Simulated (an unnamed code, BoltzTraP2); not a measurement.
# Carriers in KCuH2 (invented, alpha-NaFeO2 type), part 4 of 4

Wanted: the gap, valleys, effective masses and constant-relaxation-time transport of KCuH2 (invented, alpha-NaFeO2 type).

unnamed code; DFT PBE, scalar-relativistic, plane waves, PAW.

So far, hole density-of-states mass at 300 K (m_e): step 10 (Boltzmann transport at constant relaxation time) 3.62.

### 11. BoltzTraP2

A public code on the same bands checks the own sums.

This step: DFT PBE, scalar-relativistic, plane waves, PAW; rigid bands, constant relaxation time (BoltzTraP2 26.3.1).

Run with:

```console
$ btp2 -vv -n 2 interpolate -m 3 -e -0.1 -E 0.1 boltztrap.boltztrap
$ btp2 -vv -n 2 integrate interpolation.bt2 300:801:250
```

Numbers of over 12 decimals in the logs are rounded to 6 here.

Log:

```text
[... loader messages cut ...]
INFO    │ successfully loaded a VASP calculation
INFO    │ Fermi energy: 0.313673
INFO    │ Number of independent second-order linear response tensors: 2
INFO    │ Nvalence (before BANDANA) = 30.0
INFO    │ BANDANA output
INFO    │ 10 0.203497 0.217317 True
INFO    │ 11 0.216858 0.224420 True
INFO    │ 12 0.220980 0.228009 True
INFO    │ 13 0.229787 0.277621 True
INFO    │ 14 0.230326 0.298956 True
INFO    │ 15 0.328218 0.422642 True
INFO    │ 16 0.369561 0.510658 True
INFO    │ 17 0.404586 0.537982 True
INFO    │ Nvalence (after BANDANA chops off low and high lying bands) = 10.0
INFO    │ there are 580 irreducible k points in the input
INFO    │ 1740 irreducible k points have been requested
INFO    │ 12 unique rotations
INFO    │ 20880 total k points in the sphere
INFO    │ 1846 irreducible k points have been generated
INFO    │ the interpolation took 0.892 s
INFO    │ about to save the results to <dir>
INFO    │ saving the results took 0.125 s
INFO    │ successfully loaded a BT2 calculation
INFO    │ Fermi energy: 0.313673
INFO    │ sucessfully loaded interpolation.bt2
INFO    │ rebuilding the bands took 1.18 s
INFO    │ computing the DOS took 0.623 s
INFO    │ smoothing the DOS took 0.000796 s
INFO    │ Temperatures: [300. 550. 800.]
INFO    │ Fermi level from DFT: 0.313673
INFO    │ Refined Fermi level: 0.313875
INFO    │ Intrinsic chemical potential for each T: [0.31387451 0.31387451 0.31387451]
INFO    │ Chemical potentials: [0.22706597 0.22754033 0.22801469 0.22848906 0.22896342 0.22943778
INFO    │  ...
INFO    │ computing the FD moments took 0.288 s
INFO    │ trace output file: interpolation.trace
INFO    │ conductivity/seebeck output file: interpolation.condtens
INFO    │ Hall coefficient output file: interpolation.halltens
INFO    │ JSON output file: interpolation.btj
```

It took 7.3 s on 2 threads of Intel Xeon Platinum 8259CL at 2.50GHz (Skylake/Cascade Lake), shared host; peak memory 3.8 GiB; 8.8 s of CPU time.

Resolved: 1.6 or more steps of the interpolation mesh to the thermal or Fermi wavevector, and some 400 points in the thermal shell; interpolated between the rows of .condtens and .halltens to the stated doping; y agrees with x. Transport, by row:

| T (K) | doping (cm^-3, + holes) | mu - E_VBM (eV) | S x (uV/K) | S z (uV/K) | sigma/tau x (1/(Ω m s)) | sigma/tau z (1/(Ω m s)) | kappa_e/tau x (W/(m K s)) | kappa_e/tau z (W/(m K s)) | R_H xyz, B along z (cm³/C) | resolved by the mesh |
| --- | --- | --- | --- | --- | --- | --- | --- | --- | --- | --- |
| 300 | -1.00e21 | 0.9387 | -61.1 | -166.6 | 7.73e19 | 4.40e18 | 5.45e14 | 3.01e13 | -0.00578 | no |
| 300 | -3.00e20 | 0.835 | -105.3 | -310.9 | 2.49e19 | 2.38e17 | 1.64e14 | 3.52e12 | -0.0209 | no |
| 300 | -1.00e20 | 0.7817 | -188.8 | -339.1 | 8.77e18 | 5.25e16 | 4.46e13 | 9.92e11 | -0.0617 | no |
| 300 | -3.00e19 | 0.7422 | -292.9 | -412.5 | 2.62e18 | 1.46e16 | 1.23e13 | 2.74e11 | -0.208 | no |
| 300 | -1.00e19 | 0.7115 | -387.7 | -498.4 | 8.70e17 | 4.79e15 | 4.02e12 | 8.85e10 | -0.629 | no |
| 300 | -1.00e18 | 0.6509 | -586.2 | -691.9 | 8.68e16 | 4.75e14 | 3.97e11 | 8.56e9 | -6.31 | no |
| 300 | 1.00e18 | 0.133 | 667.1 | 669.4 | 4.88e16 | 1.48e16 | 2.73e11 | 8.99e10 | 4.1 | no |
| 300 | 1.00e19 | 0.073 | 469.2 | 471.7 | 4.88e17 | 1.47e17 | 2.74e12 | 9.00e11 | 0.409 | no |
| 300 | 3.00e19 | 0.0437 | 375.5 | 378.6 | 1.46e18 | 4.41e17 | 8.24e12 | 2.70e12 | 0.135 | no |
| 300 | 1.00e20 | 0.0094 | 275.1 | 279.5 | 4.84e18 | 1.46e18 | 2.77e13 | 9.00e12 | 0.0399 | no |
| 300 | 3.00e20 | -0.0275 | 189.6 | 195.7 | 1.42e19 | 4.30e18 | 8.47e13 | 2.72e13 | 0.0128 | no |
| 300 | 1.00e21 | -0.0837 | 113.1 | 121 | 4.41e19 | 1.37e19 | 2.74e14 | 9.20e13 | 0.00336 | no |
| 550 | -1.00e21 | 0.9215 | -108 | -228.3 | 7.31e19 | 5.92e18 | 8.70e14 | 7.05e13 | -0.00591 | yes |
| 550 | -3.00e20 | 0.8125 | -177.6 | -374.4 | 2.39e19 | 8.47e17 | 2.70e14 | 1.18e13 | -0.0205 | yes |
| 550 | -1.00e20 | 0.7425 | -262.4 | -482.2 | 8.19e18 | 2.10e17 | 8.60e13 | 3.36e12 | -0.0617 | no |
| 550 | -3.00e19 | 0.679 | -363.5 | -589 | 2.48e18 | 5.68e16 | 2.51e13 | 9.72e11 | -0.206 | no |
| 550 | -1.00e19 | 0.6251 | -457.4 | -683.1 | 8.28e17 | 1.84e16 | 8.36e12 | 3.45e11 | -0.619 | no |
| 550 | -1.00e18 | 0.5156 | -646 | -748.3 | 8.40e16 | 1.96e15 | 1.56e12 | 3.07e11 | -6.07 | no |
| 550 | 1.00e18 | 0.2952 | 720.5 | 758 | 4.34e16 | 1.34e16 | 1.81e12 | 1.61e11 | 3.18 | yes |
| 550 | 1.00e19 | 0.1863 | 556.3 | 563.1 | 4.22e17 | 1.33e17 | 4.07e12 | 1.22e12 | 0.356 | yes |
| 550 | 3.00e19 | 0.1337 | 462.4 | 468.9 | 1.26e18 | 3.98e17 | 1.18e13 | 3.65e12 | 0.118 | yes |
| 550 | 1.00e20 | 0.0748 | 360.1 | 366.6 | 4.18e18 | 1.32e18 | 3.91e13 | 1.21e13 | 0.0351 | yes |
| 550 | 3.00e20 | 0.0177 | 269.3 | 275.8 | 1.23e19 | 3.91e18 | 1.16e14 | 3.56e13 | 0.0114 | yes |
| 550 | 1.00e21 | -0.0553 | 177.4 | 182.8 | 3.86e19 | 1.25e19 | 3.69e14 | 1.10e14 | 0.00311 | yes |
| 800 | -1.00e21 | 0.8966 | -145.2 | -258.1 | 6.84e19 | 7.48e18 | 1.07e15 | 1.15e14 | -0.00598 | yes |
| 800 | -3.00e20 | 0.7743 | -228.2 | -385.2 | 2.22e19 | 1.55e18 | 3.39e14 | 2.53e13 | -0.0204 | yes |
| 800 | -1.00e20 | 0.6855 | -315.8 | -487.5 | 7.59e18 | 4.48e17 | 1.16e14 | 8.55e12 | -0.0614 | yes |
| 800 | -3.00e19 | 0.5981 | -413.4 | -571.6 | 2.31e18 | 1.30e17 | 4.37e13 | 6.04e12 | -0.203 | yes |
| 800 | -1.00e19 | 0.5241 | -475.9 | -500.7 | 8.26e17 | 4.98e16 | 3.94e13 | 1.08e13 | -0.556 | yes |
| 800 | -1.00e18 | 0.4358 | -302.7 | 186.6 | 2.94e17 | 3.37e16 | 8.13e13 | 1.52e13 | -1.15 | no |
| 800 | 1.00e18 | 0.4039 | -70.6 | 422 | 2.50e17 | 4.18e16 | 9.41e13 | 1.24e13 | -0.881 | no |
| 800 | 1.00e19 | 0.3162 | 468.7 | 572 | 4.20e17 | 1.23e17 | 5.88e13 | 5.17e12 | 0.132 | yes |
| 800 | 3.00e19 | 0.2433 | 492.8 | 505.5 | 1.10e18 | 3.48e17 | 3.28e13 | 4.53e12 | 0.0954 | yes |
| 800 | 1.00e20 | 0.1594 | 405.9 | 405.7 | 3.59e18 | 1.14e18 | 4.61e13 | 1.06e13 | 0.0307 | yes |
| 800 | 3.00e20 | 0.0801 | 314.5 | 312.5 | 1.06e19 | 3.39e18 | 1.20e14 | 2.99e13 | 0.0101 | yes |
| 800 | 1.00e21 | -0.0146 | 216.3 | 212 | 3.36e19 | 1.08e19 | 3.76e14 | 9.18e13 | 0.00277 | yes |

### 12. What came out

```yaml
gap: 0.775 eV, indirect
valence_band_maximum: k = (0.24, 0.5, 0.76)
conduction_band_minimum: Γ–S0 at 0.97
electron_masses_m: 0.292, 0.326, 39.4
electron_valleys: 6
hole_masses_m: 0.351, 0.657, 5.47
hole_valleys: 6
seebeck_coefficient_at_300_k_n_type_1e19_cm_minus3_x_y_z: -387, -387, -501 µV/K
seebeck_coefficient_at_300_k_p_type_1e19_cm_minus3_x_y_z: 468, 468, 473 µV/K
```

**Reading.** KCuH2 (invented, alpha-NaFeO2 type) has an indirect gap of 0.77 eV at this level, from k = (0.24, 0.5, 0.76) to Γ–S0 at 0.97, with conductivity masses of 0.46 mₑ (from the curvature) for electrons and 0.66 mₑ for holes. The conduction valley is strongly anisotropic: its heaviest mass is 135 times its lightest. A second conduction valley lies only 0.117 eV higher and fills at high doping or temperature. At 1e20 cm⁻³ and 300 K the power factor over τ is larger for holes, by a factor of 1.3; equal relaxation times are assumed, which favours heavy bands. At low doping and high temperature, carriers excited across this gap cut the Seebeck coefficient and raise the Lorenz number. Between 1e17 and 1e18 cm⁻³ the Seebeck coefficient of holes falls by 198 µV/K, the (k/e) ln 10 = 198 µV/K a decade of a non-degenerate gas. At 300 K and 1e18 cm⁻³ the electrons give a Lorenz number of 1.57e-8 V²/K², against 1.86e-8 for one parabolic band: bands that are flat along one direction or narrow against kT pull it down (1.49e-8 in two dimensions). Semilocal functionals usually give gaps that are too small, and light masses that are too light along with them. The structure was built on a prototype and is not known to exist; its stability against other structures was not tested. The strained cells run in the unnamed code gave a negative elastic constant or turned metallic, so no strain derivatives are taken from them. A zone-centre mode is imaginary: this structure is unstable and would distort. An elastic constant combination is negative: this structure is mechanically unstable. A valley off the symmetry points is so flat that its masses mean little at room temperature.

[Launcher and loader lines and one remark on files are left out of these logs.]

[Logs are printed without paths, hosts, clocks, repeated set-up lines and the standing remarks that a program may print on its own settings, such as how far it seeks lower states.]

[Hosts, paths, dates, database ids (printed as entryN), source tags and the programs' standing remarks are cut or masked in the printed files.]
